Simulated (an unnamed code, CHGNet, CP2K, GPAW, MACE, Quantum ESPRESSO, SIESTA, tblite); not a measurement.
# SIESTA on random packing of Na45P55 (at. %) (65 atoms): settings against a plane-wave reference, part 2 of 2

Aim: run random packing of Na45P55 (at. %) (65 atoms) in SIESTA and see how near its forces come to a plane-wave reference.

Program: SIESTA 5.4.2; the method stands at each step. Banners, paths, timers and routine set-up lines are dropped from the logs unmarked, and long logs keep their key lines alone; longer cuts are marked. The potentials were converted by us to PSML.

So far. Step 2 (PBE, DZP, shift 0.01 Ry, mesh 500 Ry): Forces lie 12 % from the reference's. Step 3 (revPBE, PBE potentials, DZP, shift 0.01 Ry, mesh 500 Ry): Against the first run (12 %), the force difference from the reference is 11 %; the model has changed, so this is no error of the program alone.

## Step 4: PBE, TZP, shift 0.01 Ry, mesh 500 Ry

Method: Kohn-Sham DFT, PBE, PseudoDojo 0.4.1 norm-conserving pseudopotentials (converted to PSML), numerical atomic orbitals (TZP), diagonalisation.

File input.fdf:

```
SystemLabel cell
NumberOfAtoms 65
NumberOfSpecies 2
%block ChemicalSpeciesLabel
  1 11 Na
  2 15 P
%endblock ChemicalSpeciesLabel
LatticeConstant 1.0 Ang
%block LatticeVectors
  11.11950 0.00000 0.00000
  0.00000 11.11950 0.00000
  0.00000 0.00000 11.11950
%endblock LatticeVectors
PAO.BasisSize TZP
PAO.EnergyShift 0.01 Ry
XC.Functional GGA
XC.Authors PBE
MeshCutoff 500 Ry
%block kgrid_Monkhorst_Pack
  1 0 0 0.0
  0 1 0 0.0
  0 0 1 0.0
%endblock kgrid_Monkhorst_Pack
SolutionMethod diagon
OccupationFunction FD
ElectronicTemperature 580 K
SCF.Mixer.Method Pulay
SCF.Mixer.Weight 0.05
SCF.Mixer.History 8
SCF.Mix Hamiltonian
MaxSCFIterations 300
SCF.DM.Tolerance 1e-04
SCF.H.Tolerance 1.0e-3 eV
WriteForces T
Write.HirshfeldPop T
Write.VoronoiPop T
Write.DM F
Write.H F
XML.Write F
AtomicCoordinatesFormat Fractional
%block AtomicCoordinatesAndAtomicSpecies
[... 65 atom lines left out: the same atoms as in the first run ...]
%endblock AtomicCoordinatesAndAtomicSpecies
```

Run with:

```sh
$ OMP_NUM_THREADS=1 mpirun -np 2 siesta < input.fdf > output.txt
```

Output:

```text
Version         : 5.4.2
reinit: System Name:
reinit: System Label: cell
initatom: Reading input for the pseudopotentials and atomic orbitals ----------
Species number:   1 Atomic number:   11 Label: Na
Species number:   2 Atomic number:   15 Label: P
Ground state valence configuration (from tables):   3s01  3p00  3d00  4f00
[... lines left out ...]
        iscf     Eharris(eV)        E_KS(eV)     FreeEng(eV)     dDmax    Ef(eV) dHmax(eV)
[... lines left out ...]
SCF Convergence by DM+H criterion
[... lines left out ...]
SCF cycle converged after 22 iterations
[... lines left out ...]
   Max    2.771957
[... lines left out ...]
   Max    2.771957    constrained
Stress tensor Voigt[x,y,z,yz,xz,xy] (kbar):      -27.65      -38.78      -28.27        5.98        3.76       -6.21
[... lines left out ...]
siesta: FreeEng =    -42805.319467
[... lines left out ...]
siesta:         Fermi =      -4.211105
[... lines left out ...]
siesta:           0.01970235          0.03641686  eV/Ang**3
siesta:          31.56664511         58.34623934  kBar
    Orbital volume contribution        =          71.002342 eV
    (Free)E + p_basis*V_orbitals       =      -42734.317125 eV
    (Free)Eharris+ p_basis*V_orbitals  =      -42734.317131 eV
Hirshfeld Atomic Populations:
Atom #   charge [q] valence [e]  Species
     1     0.088974    8.911026  Na
     2     0.102882    8.897118  Na
     3     0.076886    8.923114  Na
[...]
30    -0.000274    5.000274  P
    31    -0.033428    5.033428  P
    32    -0.176868    5.176868  P
[...]
--------------------
 Total     0.000010
Voronoi Atomic Populations:
Atom #   charge [q] valence [e]  Species
[...]
28     0.123872    8.876128  Na
    29     0.128362    8.871638  Na
[...]
64    -0.067323    5.067323  P
    65    -0.021810    5.021810  P
--------------------
 Total     0.000010
```

Compared with the plane-wave run:

| Property | Result |
| --- | --- |
| r.m.s. force component | 0.7894 eV/Å |
| r.m.s. difference of force components | 90.89 meV/Å |
| longest difference of force vectors | 462.2 meV/Å |
| force difference over r.m.s. force | 11.66 % |
| slope of forces against the reference's | 1.006 |
| correlation of force components | 0.9934 |
| pressure | 3.157 GPa |
| pressure difference | 0.1123 GPa |

Against the first run (12 %), the force difference from the reference is 12 %, with 902 basis functions against 729.

The run ends at a pressure of 3.16 GPa, with forces up to 2.9 eV/Å.

## Step 5: The ladder

Differences are against the plane-wave reference, forces as r.m.s. over components; share is that over the reference's r.m.s. force, slope the least-squares factor from reference forces to these. Total energies of different programs have different zeros and aren't compared.

| run | Δ force, r.m.s. (meV/Å) | share (%) | slope | Δ pressure (GPa) |
| --- | --- | --- | --- | --- |
| reference | - | - | - | - |
| SIESTA PBE, DZP, shift 0.01 Ry, mesh 500 Ry | 92.2 | 11.8 | 1.011 | 0.328 |
| SIESTA revPBE, PBE potentials, DZP, shift 0.01 Ry, mesh 500 Ry | 89.6 | 11.5 | 1.040 | 1.40 |
| SIESTA PBE, TZP, shift 0.01 Ry, mesh 500 Ry | 90.9 | 11.7 | 1.006 | 0.112 |

Mean charges by element (e), by run and scheme:

```
                                                           run     scheme     Na      P
                                                     reference     Löwdin  +0.50  -0.31
                   SIESTA PBE, DZP, shift 0.01 Ry, mesh 500 Ry  Hirshfeld  +0.09  -0.07
SIESTA revPBE, PBE potentials, DZP, shift 0.01 Ry, mesh 500 Ry  Hirshfeld  +0.09  -0.07
                   SIESTA PBE, TZP, shift 0.01 Ry, mesh 500 Ry  Hirshfeld  +0.09  -0.07
```

The reference's Löwdin charges lack the electrons that the projection spills, 0.051 e an atom on average.

## Step 6: Results

| Item | Value |
| --- | --- |
| nearest in forces | SIESTA revPBE, PBE potentials, DZP, shift 0.01 Ry, mesh 500 Ry, 11 % |

In words: The PBE runs in local orbitals differ by 12 % in each run; basis, grid and potentials can all enter. Rows with another functional or a dispersion term differ by 11 % (SIESTA revPBE, PBE potentials, DZP, shift 0.01 Ry, mesh 500 Ry), which mixes the change of model with differences of basis and potentials, some of them made for another functional. Charges hang on scheme and program or settings: among these rows the mean for Na runs from +0.09 to +0.50 e. The electron count is odd in these runs, and they have no spin polarisation, so the unpaired electron is spread evenly over both spins. The reference's pressure of 3.0 GPa belongs to a cell and atoms that aren't relaxed at this level. The electron count is odd and the run has no spin polarisation, so levels at the top are partly filled by construction. The electronic-structure runs sample only Γ, in a cell whose shortest periodic width is 11 Å, which is coarse for a cell with partly filled levels.

[Also dropped from logs without a mark: logging warnings of Python, and SIESTA's first energy breakdown and zero terms.]

[Logs are printed without paths, hosts, clocks, repeated set-up lines and the standing remarks that a program may print on its own settings, such as how far it seeks lower states.]

[Hosts, paths, dates, database ids (printed as entryN), source tags and the programs' standing remarks are cut or masked in the printed files.]

[This study's Quantum ESPRESSO runs used version 7.5.]
